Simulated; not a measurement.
**YI3 (model cell, started as ReO3 type): a soft mode frozen in**

Aim: this structure of YI3 (model cell, started as ReO3 type) is to be tested for unstable modes, and one is followed downhill.

Method: DFT LDA, scalar-relativistic, plane waves, PAW; PAW set soft_1.

The structure was built from a prototype and need not be the compound's stable phase.

## 1. Starting point

The structure is cubic, space group Pm-3m (No. 221). The conventional cell has a = 5.878 Å, b = 5.878 Å, c = 5.878 Å, α = 90.00°, β = 90.00°, γ = 90.00°. Y has 6 I at 2.94 Å nearest. Nearest to I lie 2 Y at 2.94 Å. Farther neighbours and most contacts between anions are not listed.

## 2. Response at finite wavevector

The cell comes from relaxations at this level that are not shown. Stability and thermal properties need the whole zone. Linear response on a 2×2×2 q mesh gives force constants as far as a supercell of that size would, and the tensors from the zone-centre run are typed in so that the long-range dipole term is interpolated apart.

File input.yaml:

```yaml
crystal:
  lattice:
    - [5.8781450796, 0.0, 0.0]
    - [0.0, 5.8781450796, 0.0]
    - [0.0, 0.0, 5.8781450796]
  atoms:
    - { symbol: "Y", position: [0.0, 0.0, 0.0] }
    - { symbol: I, position: [0.5, 0.0, 0.0] }
    - { symbol: I, position: [0.0, 0.5, 0.0] }
    - { symbol: I, position: [0.0, 0.0, 0.5] }
kpoints:
  mp_grid: { grid: [6, 6, 6] }
hamiltonian:
  xc: lda
  pseudopotentials: { kind: paw, paw: { folder: soft_1 }, xc_functional: pbe }
scf:
  occupations: { method: fixed }
output:
  eigenvalues: true
phonons:
  method: dfpt
  qmesh: [2, 2, 2]
  temperatures: { t_max: 1000, t_step: 50 }
  qpath:
    path:
      - [[0.0, 0.0, 0.0], [0.0, 0.5, 0.0], [0.5, 0.5, 0.0], [0.0, 0.0, 0.0], [0.5, 0.5, 0.5], [0.0, 0.5, 0.0]]
      - [[0.5, 0.5, 0.5], [0.5, 0.5, 0.0]]
    npoints: 10
  non_analytic_term:
    high_frequency_dielectric_tensor: [[4.4117, 0.0, 0.0], [0.0, 4.4117, 0.0], [0.0, 0.0, 4.4117]]
    born_effective_charges:
      - { species: "Y", tensor: [[4.9382, 0.0, 0.0], [0.0, 4.9382, 0.0], [0.0, 0.0, 4.9382]] }
      - { species: I, tensor: [[-3.9663, 0.0, 0.0], [0.0, -0.486, 0.0], [0.0, 0.0, -0.486]] }
      - { species: I, tensor: [[-0.486, 0.0, 0.0], [0.0, -3.9663, 0.0], [0.0, 0.0, -0.486]] }
      - { species: I, tensor: [[-0.486, 0.0, 0.0], [0.0, -0.486, 0.0], [0.0, 0.0, -3.9663]] }
    source: "zone-centre run at this cell"
```

Run with:

```
> dft run input.yaml --threads 4 --pin off --max-ram 10240MiB --backend cpu --events-out ev --progress --plain --runs-dir out
```

Numbers of over 12 decimals in the logs are rounded to 6 here.

What it wrote:

```text
Engine: dft, aarch64-unknown-linux-gnu
Pseudopotentials: kind: paw
Pseudopotential: Y, paw, valence charge 11, recommended cutoff 420 eV (normal), soft_1/Y.paw
Pseudopotential: I, paw, valence charge 17, recommended cutoff 420 eV (normal), soft_1/I.paw
Functional definition: SPW92
  exchange = slater_x
  correlation = pw_c
Crystal: 4 atoms, lattice volume = 203.105 Å³
Basis set: ecut = 420 eV, 3911 PW (Γ), exchange–correlation on 80×80×80 points (8 copies of the dense FFT grid, shifted against one another)
Bands: 38, of which v1, the nominal top of the filled ones, is band 31 counted from 1 (30 counted from 0)
Symmetry: 48 space group operations
k-points: 20 of 216
Non-local potential: Y, projectors of the file, l = 0: 3, l = 1: 2, l = 2: 2, l = 3: 1
Non-local potential: I, projectors of the file, l = 0: 2, l = 1: 2, l = 2: 2, l = 3: 1
PAW form: soft (Blöchl's): semilocal exchange-correlation on the pseudo side does not see the compensation charge
PAW frozen core: Y, regenerated for the run's functional, and the local potential with it (the file was generated under x = pbe(κ = 0.804, μ = 0.219515), c = pbe(β = 0.066725))
PAW frozen core: I, regenerated for the run's functional, and the local potential with it (the file was generated under x = pbe(κ = 0.804, μ = 0.219515), c = pbe(β = 0.066725))
PAW one-centre angular grid: Y, 590 points (default); XC on 64 Gauss nodes
PAW one-centre angular grid: I, 590 points (default); XC on 64 Gauss nodes
Initial density: superposition of atomic densities (chi_scale 0.1, normalization cell, long waves kept (reshape's long-wave potential 0.01 eV rms))
Initial wavefunctions: pseudopotential atomic-orbital guess
Functional: x = slater, c = lda
SCF iter   1: F=—  HF=-25820.071677 eV  |F-HF|=—  |Δ(HF+E_count)|=         —  Δρ=3.54e-2  dr2=8.22e0  ethr=3.10e-3  ⟨swp⟩=5.0  Hψ=2563  notcnv=0  defer=77
preconditioner: auto → Resta (q_TF=auto, 2.239 Å⁻¹)  ε∞=3.9  [insulator: Δε(μ)=0.041 eV  Ē_g=7.457 eV  n_scr=32 (ndim 8)  ℏωp=12.8 eV  f_vac=0.265  ε∞_Penn≈3.9]
SCF iter   2: F=—  HF=-25818.295203 eV  |F-HF|=—  |Δ(HF+E_count)|=    1.78e0  Δρ=6.85e-3  dr2=1.42e-1  ethr=3.10e-3  ⟨swp⟩=3.8  Hψ=1459  notcnv=0  defer=79
SCF iter   3: F=—  HF=-25818.301595 eV  |F-HF|=—  |Δ(HF+E_count)|=   6.39e-3  Δρ=3.93e-3  dr2=5.08e-2  ethr=2.28e-4  ⟨swp⟩=2.5  Hψ=1016  notcnv=0  defer=96
SCF iter   4: F=—  HF=-25818.299428 eV  |F-HF|=—  |Δ(HF+E_count)|=   2.17e-3  Δρ=6.43e-4  dr2=2.38e-3  ethr=8.20e-5  ⟨swp⟩=2.2  Hψ=1090  notcnv=0  defer=94
SCF iter   5: F=—  HF=-25818.299541 eV  |F-HF|=—  |Δ(HF+E_count)|=   1.13e-4  Δρ=2.73e-4  dr2=5.64e-4  ethr=3.83e-6  ⟨swp⟩=2.1  Hψ=1039  notcnv=0  defer=94
SCF iter   6: F=—  HF=-25818.299975 eV  |F-HF|=—  |Δ(HF+E_count)|=   4.34e-4  Δρ=8.53e-5  dr2=5.79e-5  ethr=9.10e-7  ⟨swp⟩=2.0  Hψ=827  notcnv=0  defer=93
SCF iter   7: F=—  HF=-25818.300088 eV  |F-HF|=—  |Δ(HF+E_count)|=   1.13e-4  Δρ=2.67e-5  dr2=3.61e-6  ethr=9.35e-8  ⟨swp⟩=2.0  Hψ=878  notcnv=0  defer=92
SCF iter   8: F=—  HF=-25818.300100 eV  |F-HF|=—  |Δ(HF+E_count)|=   1.22e-5  Δρ=5.84e-6  dr2=1.81e-7  ethr=5.82e-9  ⟨swp⟩=2.1  Hψ=921  notcnv=0  defer=92
SCF iter   9: F=—  HF=-25818.300101 eV  |F-HF|=—  |Δ(HF+E_count)|=   8.21e-7  Δρ=1.69e-6  dr2=1.51e-8  ethr=2.92e-10  ⟨swp⟩=2.1  Hψ=883  notcnv=0  defer=92
SCF iter  10: F=—  HF=-25818.300101 eV  |F-HF|=—  |Δ(HF+E_count)|=   5.20e-8  Δρ=2.60e-7  dr2=1.81e-10  ethr=2.43e-11  ⟨swp⟩=2.1  Hψ=990  notcnv=0  defer=92
SCF iter  11: F=—  HF=-25818.300101 eV  |F-HF|=—  |Δ(HF+E_count)|=  2.58e-10  Δρ=6.09e-8  dr2=1.36e-11  ethr=1.00e-12  ⟨swp⟩=1.9  Hψ=835  notcnv=0  defer=92
SCF iter  12: F=-25818.300101 eV  HF=-25818.300101 eV  |F-HF|=0.00e0  |Δ(HF+E_count)|=    0.00e0  Δρ=1.38e-8  dr2=6.44e-13  ethr=1.00e-12  ⟨swp⟩=16.6  Hψ=4699  notcnv=0
SCF 1 converged in 12 iterations: F = -25818.300101 eV  dr2 = 6.44e-13
  greatest PAW one-centre occupation: 0.999 electrons in one spin orbital (limit 2), on the I atom at site 1 (counted from 0), in its partial waves of l = 2
NSCF: frozen V_eff on 20 k-points
NSCF: frozen V_eff on 64 k-points
DFPT response loops at q = (0, 0, 0) (fractional): preconditioner auto → none (the input reference at scf.mixing.eps_inf says where Resta's filter doesn't serve); β = 0.50; Broyden in place of MSR1
NSCF: frozen V_eff on 128 k-points
DFPT response loops at q = (0, 0, -0.5) (fractional): mixed as the last ones told, above
NSCF: frozen V_eff on 128 k-points
DFPT response loops at q = (0, -0.5, -0.5) (fractional): mixed as the last ones told, above
NSCF: frozen V_eff on 128 k-points
DFPT response loops at q = (-0.5, -0.5, -0.5) (fractional): mixed as the last ones told, above
SCF converged after 12 iterations
Free energy (F): -25818.300101 eV
Harris-Foulkes:  -25818.300101 eV  (|F-HF|=0.00e0)
Internal energy: -25818.300101 eV  (E = F + TS)
E sigma→0 (E₀):  -25818.300101 eV
Fermi energy:    2.634206 eV
--- Per-component energies (eV) ---
  E_band       = -1468.724229
  E_kinetic    = 796.742881
  E_local      = -9145.841012  (includes V_loc(G=0)·N_el)
  E_nonlocal   = 397.683580
  E_hartree    = 4032.323637
  E_xc         = -499.091230
  E_vxc        = -538.465629  (∫ρ·V_xc dr)
  E_paw        = -16600.188963  (= ΣΔE_a)
  E_vpaw       = -1043.483924  (= ΣTr[D̂ρ^β])
  E_aug_tail   = -0.007406  (compensation charges beyond the density's cutoff)
  E_ewald      = -4802.594744
  E_core_change = 2.673157  (= ΣΔE_core)
  E_smearing   = -0.000000  (= −TS)
  E_closure    = -0.000000  (closes the sum)
  Σ components = -25818.300101   (vs F -25818.300101, Δ=0.00e0)
--- Band table (eV; the first three rows and the last of 20) ---
  k-point 0: bands = [... 27 lower, 1.8269, 2.1021, 2.1021, 2.1021, 4.5603, 4.5603, 4.5603, 5.9685, ... 3 higher]
  k-point 1: bands = [... 27 lower, 1.7334, 1.7868, 2.0341, 2.0341, 4.5677, 4.9165, 4.9165, 5.9696, ... 3 higher]
  k-point 2: bands = [... 27 lower, 1.3219, 1.7098, 2.0060, 2.0060, 4.5828, 5.6161, 5.6161, 5.9716, ... 3 higher]
  k-point 19: bands = [... 27 lower, 0.1636, 2.6342, 2.6342, 2.6342, 6.5699, 6.5699, 6.5699, 7.6485, ... 3 higher]
--- Phonons (Γ-DFPT): 3 representative perturbations + reference (Σ response iterations 9) ---
  ASR residual: 4.386e-5 → 0.000e0 eV/Å²; symmetrization residual: 3.551e-5 eV/Å²
  ASR residual per site (eV/Å²): 4.39e-5 1.15e-5 1.15e-5 1.15e-5
  Γ frequencies (cm⁻¹): 0.00 0.00 0.00 25.45 25.45 25.45 38.40 38.40 38.40 153.89 153.89 153.89
--- Phonons (arbitrary-q DFPT): 4 irreducible q on the 2×2×2 mesh ---
  q = [0.0000, 0.0000, 0.0000] (star 1, of the zone-centre solve; hermiticity 1.16e-5, symmetrization 2.74e-11): 0.00 0.00 0.00 25.45 25.45 25.45 38.40 38.40 38.40 153.89 153.89 153.89
  q = [0.0000, 0.0000, -0.5000] (star 3, 7 solved perturbations in 400 linear systems a pass and spin channel, the states on 64 of 216 k-point pairs; hermiticity 1.01e-5, symmetrization 3.91e-8): 18.25 18.25 27.32 33.88 33.88 34.28 39.04 39.04 147.87 154.09 154.09 166.12
  q = [0.0000, -0.5000, -0.5000] (star 3, 7 solved perturbations in 400 linear systems a pass and spin channel, the states on 64 of 216 k-point pairs; hermiticity 1.18e-5, symmetrization 5.51e-9): -23.51 31.13 31.13 33.86 33.86 39.78 49.77 118.72 154.20 154.31 167.76 167.76
  q = [-0.5000, -0.5000, -0.5000] (star 1, 3 solved perturbations in 144 linear systems a pass and spin channel, the states on 64 of 216 k-point pairs; hermiticity 3.40e-8, symmetrization 1.75e-8): -23.41 -23.41 -23.41 49.71 49.71 49.71 116.19 116.19 159.61 170.31 170.31 170.31
  sum rule: each row above includes the acoustic sum rule's correction from the zone centre's row sums; it moved no ω² by more than (0.37 cm⁻¹)²
  mesh force constants: q→R imaginary residual 2.02e-41; ASR residual 4.386e-5 → 0.000e0 eV/Å²; symmetrization residual 4.441e-15 eV/Å²
  interpolated dispersion: 63 rows × 12 modes
  density of states and harmonic sums: on the 12×12×12 q-mesh, interpolated from the force constants of a 2×2×2 supercell (with the dipole–dipole term of supplied tensors)
  largest difference from the sums on the solved wave vectors: F 9.83e-2 eV, S 1.29e-4 and C_V 3.03e-5 eV/K
  zero-point energy: 0.057766 eV/cell   skipped modes (ω ≤ 0): 75, of them read as no rigid motion or as one in doubt: 72 (7.708e-1 modes/cell left out, lowest -23.51 cm⁻¹)   left out of the sums: 6.44e-2 of the cell's modes: C_V's classical limit lies that fraction below 3 k_B per atom; for a crystal, a wire or a layer, F and S can be off by more, and a phonons.interpolated_qmesh denser along its periods is the remedy for the sampling
```

Wall time 3.1 min (4 threads of Arm Neoverse V2, shared host); peak memory 1.4 GiB.

The column dr2 measures how far the density is from self-consistency, as an energy; F and HF (Harris–Foulkes) agree once it is small.

This step gave:

| Item | Value |
| --- | --- |
| gap on the k-mesh | 1.926 eV |
| volume per atom | 50.78 Å³ |
| sum-rule residual before enforcement | 4.39e-5 eV/Å² |
| lowest frequency on the path | -23.51 cm⁻¹ |
| point group | m-3m |
| highest frequency on the path or at a solved wavevector | 211.1 cm⁻¹ |
| highest optical mode at the zone centre (no LO-TO term) | 153.9 cm⁻¹ |
| lowest optical zone-centre mode | 25.45 cm⁻¹ |
| lowest mode on the q mesh (acoustic modes at Γ apart) | -23.51 cm⁻¹ |

Frequencies (cm⁻¹) solved at each irreducible wavevector; negative means imaginary. Frequencies by wavevector, by row:

```csv
q in reciprocal lattice units,star,mode 1,mode 2,mode 3,mode 4,mode 10,mode 11,mode 12
0 0 0,1,0,0,0,25.4,153.9,153.9,153.9
0 0 -0.5,3,18.2,18.2,27.3,33.9,154.1,154.1,166.1
0 -0.5 -0.5,3,-23.5,31.1,31.1,33.9,154.3,167.8,167.8
-0.5 -0.5 -0.5,1,-23.4,-23.4,-23.4,49.7,170.3,170.3,170.3
```

Interpolated from a 2×2×2 q mesh, with the LO-TO term (at Γ the limit along the path; where Γ stands inside the path, tables give the limit on arrival). Phonon branches along the path, in cm⁻¹:

```
    point  branch 1  branch 2  branch 3  branch 4  branch 9  branch 10  branch 11  branch 12
        Γ         0         0         0        26        52        154        154        211
  halfway        14        14        26        29        93        154        154        198
        X        18        18        27        34       148        154        154        166
  halfway        -9        26        28        31       134        154        166        172
        M       -24        31        31        34       154        154        168        168
  halfway        12        22        27        29        97        151        154        195
        Γ         0         0         0        26        52        154        154        211
  halfway        12        13        13        40       100        153        153        193
        R       -23       -23       -23        50       160        170        170        170
  halfway       -10        -5        13        41       131        156        167        178
        X        18        18        27        34       148        154        154        166
jump to R       -23       -23       -23        50       160        170        170        170
  halfway       -24        -8        -8        46       142        169        169        171
        M       -24        31        31        34       154        154        168        168
```

Symmetry leaves 4 wavevectors to solve. The lowest mode among them, the acoustic zeros apart, lies at q = (0, -0.5, -0.5) and is imaginary, 23.5i cm⁻¹, so the energy falls along it.

## 3. The mode frozen in, largest atomic shift 0 Å

The mode followed lies at q = (0, -0.5, -0.5) with frequency 23.5i cm⁻¹, the softest among the wavevectors solved. At small amplitude the distorted cell has space group no. 127 by a symmetry search on the positions. The undistorted cell that holds it gives the zero of energy on the same k mesh.

System of this step: YI3 (model cell, started as ReO3 type). Symmetry: Pm-3m, No. 221, cubic system. The conventional cell has a = 5.878 Å, b = 5.878 Å, c = 5.878 Å, α = 90.00°, β = 90.00°, γ = 90.00°. Y has 6 I at 2.94 Å nearest. Nearest to I lie 2 Y at 2.94 Å. I has 2 Y at 2.94 Å nearest. Farther neighbours and most contacts between anions are not listed.

File input.yaml:

```yaml
crystal:
  lattice:
    - [-5.8781450796, 0.0, 0.0]
    - [0.0, -5.8781450796, -5.8781450796]
    - [0.0, -5.8781450796, 5.8781450796]
  atoms:
    - { symbol: "Y", position: [0.0, 0.0, 0.0] }
    - { symbol: "Y", position: [0.0, 0.5, 0.5] }
    - { symbol: I, position: [0.5, 0.5, 0.5] }
    - { symbol: I, position: [0.5, 1.0, 1.0] }
    - { symbol: I, position: [0.0, 0.25, 0.25] }
    - { symbol: I, position: [0.0, 0.75, 0.75] }
    - { symbol: I, position: [1.0, 0.25, 0.75] }
    - { symbol: I, position: [1.0, 0.75, 0.25] }
kpoints:
  mp_grid: { grid: [6, 4, 4] }
hamiltonian:
  xc: lda
  pseudopotentials: { kind: paw, paw: { folder: soft_1 }, xc_functional: pbe }
scf:
  occupations: { method: gaussian, width: 0.02 }
output:
  forces: true
  stress: true
  eigenvalues: true
```

What it wrote:

```text
[...]
Crystal: 8 atoms, lattice volume = 406.210 Å³
Basis set: ecut = 420 eV, 7843 PW (Γ)
Bands: 75, of which v1, the nominal top of the filled ones, is band 62 counted from 1 (61 counted from 0)
Symmetry: 32 space group operations
[...]
k-points: 24 of 96
[...]
k-point 0: bands = [... 58 lower, 2.1021, 2.1021, 2.1021, 2.6274, 4.5603, 4.5603, 4.5603, 5.9685, ... 6 higher]
  k-point 1: bands = [... 58 lower, 1.8438, 1.9695, 1.9763, 2.4517, 4.7612, 4.7892, 4.9260, 5.7614, ... 6 higher]
  k-point 2: bands = [... 58 lower, 1.6678, 1.6678, 2.1272, 2.1272, 5.2412, 5.2412, 5.3036, 5.3036, ... 6 higher]
  k-point 23: bands = [... 58 lower, 1.4046, 1.4046, 2.6273, 2.6273, 6.0069, 6.0069, 6.0070, 6.0070, ... 6 higher]
[key lines of the parts left out:]
SCF converged after 8 iterations
Free energy (F): -51636.600105 eV
Fermi energy:    3.597268 eV
P = ⅓ Tr σ = 0.0015 GPa (0.015 kbar)
```

The job ended after 9.8 s (4 threads; peak memory 1.1 GiB; 38 s of CPU time).

Numbers from this step:

```
pressure                         : 0.001457 GPa
energy from the undistorted cell : 0 meV/atom
```

At this level the gap is 1.93 eV on the k-mesh of the self-consistent run, which can miss the band edges.

## 4. The mode frozen in, largest atomic shift 0.6 Å

The atoms are moved along the unstable eigenvector, the largest shift by 0.6 Å, with the cell fixed.

input.yaml, the sections that differ from step 3:

```yaml
crystal:
  lattice:
    - [-5.8781450796, 0.0, 0.0]
    - [0.0, -5.8781450796, -5.8781450796]
    - [0.0, -5.8781450796, 5.8781450796]
  atoms:
    - { symbol: "Y", position: [0.0, 0.0, 0.0] }
    - { symbol: "Y", position: [0.0, 0.5, 0.5] }
    - { symbol: I, position: [0.5, 0.5, 0.5] }
    - { symbol: I, position: [0.5, 1.0, 1.0] }
    - { symbol: I, position: [0.0, 0.1989634917, 0.3010365083] }
    - { symbol: I, position: [0.0, 0.8010365083, 0.6989634917] }
    - { symbol: I, position: [1.0, 0.3010365083, 0.8010365083] }
    - { symbol: I, position: [1.0, 0.6989634917, 0.1989634917] }
# kpoints, hamiltonian, scf, output: as in step 3
```

What it wrote:

```text
[...]
Crystal: 8 atoms, lattice volume = 406.210 Å³
Basis set: ecut = 420 eV, 7843 PW (Γ)
Bands: 75, of which v1, the nominal top of the filled ones, is band 62 counted from 1 (61 counted from 0)
Symmetry: 16 space group operations
[...]
k-points: 24 of 96
[...]
k-point 0: bands = [... 58 lower, 2.0892, 2.1552, 2.1710, 2.1710, 4.5911, 4.5911, 4.7313, 5.6160, ... 6 higher]
  k-point 1: bands = [... 58 lower, 1.8388, 1.9767, 2.0953, 2.2193, 4.7707, 4.7857, 5.0336, 5.6497, ... 6 higher]
  k-point 2: bands = [... 58 lower, 1.7212, 1.7212, 2.1512, 2.1512, 5.1984, 5.1984, 5.2328, 5.2328, ... 6 higher]
  k-point 23: bands = [... 58 lower, 1.5197, 1.5197, 2.5845, 2.5845, 5.4931, 5.4931, 6.0227, 6.0227, ... 6 higher]
[key lines of the parts left out:]
SCF converged after 9 iterations
Free energy (F): -51636.708484 eV
Fermi energy:    3.603321 eV
P = ⅓ Tr σ = -0.9882 GPa (-9.882 kbar)
```

Run time: 9.7 s. Hardware: 4 threads; peak memory 1.1 GiB.

Numbers from this step:

```yaml
pressure: -0.9882 GPa
gap_on_the_k_mesh: 1.976 eV
energy_from_the_undistorted_cell: -13.55 meV/atom
```

The energy, extrapolated to zero smearing, is -13.55 meV/atom against the undistorted cell.

The run ends at a pressure of -0.99 GPa, with forces up to 0.029 eV/Å.

## 5. Energy along the mode, all amplitudes (two of the runs are shown above)

An imaginary frequency means negative curvature, so the energy should fall and then rise again as anharmonic terms take over.

Numbers from this step:

* depth at the lowest point sampled: 13.55 meV/atom
* largest atomic shift at that point: 0.6 Å

Energy from the parent against largest atomic shift:

```
largest atomic shift (Å)  energy from the parent (meV/atom)
                   0.000                                  0
                   0.040                             -0.103
                   0.080                              -0.41
                   0.140                              -1.23
                   0.220                              -2.94
                   0.320                              -5.79
                   0.450                              -9.93
                   0.600                              -13.5
```

Displacement at unit largest shift by atom:

| atom | x (Å) | y (Å) | z (Å) | size |
| --- | --- | --- | --- | --- |
| Y1 | 0.00 | 0.00 | 0.00 | 0.00 |
| Y2 | 0.00 | 0.00 | 0.00 | 0.00 |
| I3 | 0.00 | 0.00 | 0.00 | 0.00 |
| I4 | 0.00 | 0.00 | 0.00 | 0.00 |
| I5 | 0.00 | 0.00 | 1.00 | 1.00 |
| I6 | 0.00 | 0.00 | -1.00 | 1.00 |
| I7 | 0.00 | -1.00 | 0.00 | 1.00 |
| I8 | 0.00 | 1.00 | 0.00 | 1.00 |

The lowest of the steps tried is the last one, at 0.6 Å, 13.5 meV/atom below the parent; the bottom of the well need not coincide with a step.

[end of part 1 of 2]

[Logs are printed without paths, hosts, clocks, repeated set-up lines and the standing remarks that a program may print on its own settings, such as how far it seeks lower states.]

[Hosts, paths, dates, database ids (printed as entryN), source tags and the programs' standing remarks are cut or masked in the printed files.]
